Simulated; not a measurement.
# One crystal, many levels of theory: SnSe2/SnSe2 (1T bilayer), part 2 of 2

Aim: the gap of SnSe2/SnSe2 (1T bilayer) at several levels of theory on one structure, with the time that each takes.

Density functionals, hybrids and G0W0, plane waves, PAW. Known limits of the many-body steps: finite bands, screening cutoff and k mesh; no spin-orbit coupling in G0W0.

So far. Step 4 (HSE06 on the 6×6×1 mesh): Over mesh and listed points the gap is 1.092 eV, from k = (0.150, 0.000, 0.000) to k = (0.500, 0.000, 0.000). The least direct gap found is 1.427 eV, at k = (0.500, 0.000, 0.000). On the 6×6×1 mesh alone the same run gives 1.099 eV, so that mesh misses an edge of HSE06: 1.099 − 1.092 = +0.007 eV. HSE06 against PBE: 1.092 − 0.479 = +0.613 eV, with the same mesh, files and cutoff, and both edges at the same k points.

In doubt: masses and optical values from hybrid runs of this build are listed as unsure (step 6), which bears on the screening that GW takes from such a start.

## (6) G0W0@HSE06, 6×6×1 mesh, 365 empty bands, screening to 45 eV, PAW set soft_1 files

This step: G0W0 on HSE06, plane waves, PAW; PAW set soft_1.

File input.yaml:

```yaml
crystal:
  lattice:
    - [3.831197369, 0.0, 0.0]
    - [-1.9155986845, 3.3179142485, 0.0]
    - [0.0, 0.0, 42.0]
  atoms:
    - { symbol: Sn, position: [0.0, 0.0, 0.4259451753] }
    - { symbol: Se, position: [0.3333333333, 0.6666666667, 0.4639035979] }
    - { symbol: Se, position: [0.6666666667, 0.3333333333, 0.3879572169] }
    - { symbol: Sn, position: [0.3333333333, 0.6666666667, 0.5740548247] }
    - { symbol: Se, position: [0.6666666667, 0.3333333333, 0.6120427831] }
    - { symbol: Se, position: [0.0, 0.0, 0.5360964021] }
  periodic: [true, true, false]
kpoints:
  mp_grid: { grid: [6, 6, 1] }
hamiltonian:
  xc: hse06
  pseudopotentials: { kind: paw, paw: { folder: soft_1 } }
scf:
  occupations: { method: fixed }
gw:
  n_empty_bands: 365
  ecut_chi: 45
  qp_bands: [v2, c2]
  qp_kpoints: band_edges
  screening: { model: contour_deformation }
```

Command:

```sh
> dft run input.yaml --threads 4 --pin off --max-ram 17510MiB --backend cpu --events-out ev --progress --plain --runs-dir out
```

Numbers of over 12 decimals in the logs are rounded to 6 here.

The log of the run:

```text
[...]
Crystal: 6 atoms, lattice volume = 533.887 Å³
Basis set: ecut = 420 eV, 10413 PW (Γ)
Bands: 56, of which v1, the nominal top of the filled ones, is band 46 counted from 1 (45 counted from 0)
Symmetry: 12 space group operations
[...]
k-points: 7 of 36
[...]
SCF iter   8: F=-33926.885144 eV  HF=-33926.885144 eV  |F-HF|=5.43e-7  |Δ(HF+E_count)|=   8.92e-6  Δρ=2.60e-5  dr2=2.03e-6  ethr=5.45e-8  ⟨swp⟩=4.1  Hψ=1166  notcnv=0
[...]
1    47     -3.5635   -11.5549    -2.8090   -15.0839  0.7796    -2.8330    -2.8435  root
     1    48     -3.4899   -11.4576    -2.8565   -15.0371  0.7782    -2.7555    -2.7669  root
[...]
6    45     -7.5548   -16.7861     2.0475   -14.8230  0.7460    -7.4706    -7.4703  root
     6    46     -7.3539   -17.0194     2.0382   -15.0607  0.7496    -7.2746    -7.2744  root
     6    47     -3.9392   -10.9353    -2.7973   -14.4145  0.7770    -3.2477    -3.2573  root
     6    48     -3.9392   -10.9353    -2.7973   -14.4145  0.7770    -3.2477    -3.2573  root
[key lines of the parts left out:]
Free energy (F): -33941.125637 eV
Fermi energy:    -6.482479 eV
```

Elapsed: 10 min, on 4 threads of AMD EPYC 9R14 (Zen 4), shared host; peak memory 9 GiB.

This step gave:

```yaml
bands_summed: 411
plane_waves_in_the_screening_matrix: 357
g0w0_gap_over_the_corrected_points: 1.538 eV
k_of_the_valence_top: 0, 0.1667, 0
k_of_the_conduction_bottom: 0, -0.5, 0
starting_gap_on_the_mesh: 1.099 eV
z_at_the_valence_top: 0.7661
z_at_the_conduction_bottom: 0.7908
least_direct_g0w0_gap_over_the_corrected_points: 1.893 eV
```

Over all 7 irreducible mesh points the G0W0 gap is 1.538 eV, from k = (0.000, 0.167, 0.000) to k = (0.000, -0.500, 0.000). The HSE06 gap of this run on the mesh is 1.099 eV. The two states that bound the G0W0 gap lie that far apart at the start, so the correction of the gap is 1.538 − 1.099 = +0.439 eV. G0W0@HSE06 against G0W0@PBE with 833 bands: 1.538 − 1.198 = +0.340 eV. The runs also differ in empty bands (787 and 365) and screening cutoff (eV) (75.0 and 45), so how much of this comes from the start alone is not known.

## (7) Gap and time by level

Each gap is the least one over the points named; times are wall times on shared hosts, not benchmarks. A G0W0 time includes the run's own self-consistent start. Runs with listed points see these and the mesh alone, so an edge that moves elsewhere is missed. Rows marked * are further runs, not shown as steps, whose inputs differ from the G0W0 step on the same start in the columns given; solver thresholds can differ too. Symmetry makes (0.500, 0.000, 0.000) and (0.000, -0.500, 0.000) one point.

| level | mesh | files, cutoff | bands summed, screening | points | gap (eV) | valence top | conduction bottom | least direct gap (eV) | time |
| --- | --- | --- | --- | --- | --- | --- | --- | --- | --- |
| PBE | 6×6×1 | soft_1 PAW, 420 eV | - | mesh and path | 0.479 | (0.150, 0.000, 0.000) | (0.500, 0.000, 0.000) | 0.780 | 5.7 s |
| PBE+SOC | 6×6×1 | soft_1 PAW, 420 eV | - | mesh and listed points | 0.460 | Γ | (0.500, 0.000, 0.000) | 0.729 | 26 s |
| HSE06 | 6×6×1 | soft_1 PAW, 420 eV | - | mesh and listed points | 1.092 | (0.150, 0.000, 0.000) | (0.500, 0.000, 0.000) | 1.427 | 2.6 min |
| G0W0@PBE* | 6×6×1 | soft_1 PAW, 420 eV | 364, 41 eV | all 7 irreducible mesh points | 1.162 | (0.000, 0.167, 0.000) | (0.000, -0.500, 0.000) | 1.502 | 95 s |
| G0W0@PBE | 6×6×1 | soft_1 PAW, 420 eV | 833, 75 eV | all 7 irreducible mesh points | 1.198 | (0.000, 0.167, 0.000) | (0.000, -0.500, 0.000) | 1.519 | 11 min |
| G0W0@HSE06 | 6×6×1 | soft_1 PAW, 420 eV | 411, 45 eV | all 7 irreducible mesh points | 1.538 | (0.000, 0.167, 0.000) | (0.000, -0.500, 0.000) | 1.893 | 10 min |

## (8) Summary of results

* PBE, over mesh and path: 0.479 eV
* PBE+SOC, over mesh and listed points: 0.460 eV
* HSE06, over mesh and listed points: 1.092 eV
* G0W0@PBE (833 bands, 6×6×1), over all 7 irreducible mesh points: 1.198 eV
* G0W0@HSE06, over all 7 irreducible mesh points: 1.538 eV
* known limits: finite bands, screening cutoff and k mesh; no spin-orbit coupling in G0W0

**Reading.** The rows run from 0.460 eV (PBE+SOC) to 1.538 eV (G0W0@HSE06). They differ in bands and screening cutoff of G0W0 and the points over which the gap was sought as well as in level, so only pairs that share these are like for like. HSE06 against PBE: 1.092 − 0.479 = +0.613 eV, with the same mesh, files and cutoff, and both edges at the same k points. G0W0@PBE (833 bands, 6×6×1) moves the gap of its own start on the mesh by 1.198 − 0.485 = +0.713 eV, between the same two levels. Over mesh and path, PBE puts the valence top at k = (0.150, 0.000, 0.000), where no G0W0 correction was computed. The G0W0 gap over the whole zone is therefore not known from this run; at its settings it can only be equal to or under the 1.198 eV found, and no correction is carried over from another point. For the start itself the gap is 0.479 eV over mesh and path and 0.485 eV on the mesh of the G0W0 run. G0W0@HSE06 moves the gap of its own start on the mesh by 1.538 − 1.099 = +0.439 eV, between the same two levels. Over mesh and listed points, HSE06 puts the valence top at k = (0.150, 0.000, 0.000), where no G0W0 correction was computed. The G0W0 gap over the whole zone is therefore not known from this run; at its settings it can only be equal to or under the 1.538 eV found, and no correction is carried over from another point. For the start itself the gap is 1.092 eV over mesh and listed points and 1.099 eV on the mesh of the G0W0 run. What spin-orbit coupling does to the G0W0 levels was not computed, so no sum with the G0W0 gap is formed. For G0W0@PBE: from 364 bands and 41 eV to 833 bands and 75 eV the gap moves by 1.198 − 1.162 = +0.036 eV; bands and screening cutoff rise together, so their parts are not told apart. Two runs can't test a law of convergence, so the limit is not known. The other G0W0 rows are shown at one basis each (411 bands), so their distance from the limit is not known here. The G0W0 runs are scalar-relativistic. No pair of G0W0 runs that differ in the mesh alone is shown (6×6×1 is a supercell whose nearest images lie 23 Å apart), so the error from the mesh is not known here. G0W0 is shown with one set of atomic data (soft_1 PAW), so the error from the files is not known here.

[Paths, hosts, dates, memory and timing lines, banners, echoed tables and standing remarks are left out of the program output.]

[Logs are printed without paths, hosts, clocks, repeated set-up lines and the standing remarks that a program may print on its own settings, such as how far it seeks lower states.]

[Runs of the session that timed out or met a known fault of the program may be left out.]

[Cells called generated may have been cut or substituted from an entry of the Crystallography Open Database or the Materials Project.]

[Hosts, paths, dates, database ids (printed as entryN), source tags and the programs' standing remarks are cut or masked in the printed files.]
